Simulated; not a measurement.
Rows from a G0W0 calculation on SnSSe/SnSSe (1T multilayer) (G0W0 on PBE, plane waves, PAW; PAW set soft_1; 6×6×1 mesh, 246 empty bands, screening to 36 eV, PAW set soft_1 files), in eV. Spin-orbit coupling is left out.

```csv
row,Σx,Σc,Vxc,Z
A,-11.06,-2.53,-14.36,0.75
B,-17.70,2.18,-15.43,0.72
C,-17.64,2.02,-15.57,0.73
D,-11.51,-2.62,-14.92,0.77
E,-10.93,-2.51,-14.18,0.75
F,-11.66,-2.84,-15.39,0.75
```

**Question.** Which rows are filled states and which are empty ones, and how can one tell?

Filled: B and C. Empty: A, D, E and F. The sign of Σc tells: for a filled state bare exchange, which holds its interaction with itself, lies below Vxc (Σx − Vxc is -2.1 eV or lower here) and screening gives part back as a positive Σc. For an empty state Σx lies above Vxc (+3.3 eV or more) and the Coulomb hole leaves Σc negative.

Measured cost: 3.2 min on 4 threads of Arm Neoverse V1, shared host (G0W0, PBE, SnSeS, 6 atoms, k-mesh 6×6×1, cutoff 420 eV, 246 empty bands, screening cutoff 36 eV, contour deformation).

[Paths, hosts, dates, memory and timing lines, banners, echoed tables and standing remarks are left out of the program output.]

[Logs are printed without paths, hosts, clocks, repeated set-up lines and the standing remarks that a program may print on its own settings, such as how far it seeks lower states.]

[Runs of the session that timed out or met a known fault of the program may be left out.]

[Cells called generated may have been cut or substituted from an entry of the Crystallography Open Database or the Materials Project.]

[Hosts, paths, dates, database ids (printed as entryN), source tags and the programs' standing remarks are cut or masked in the printed files.]
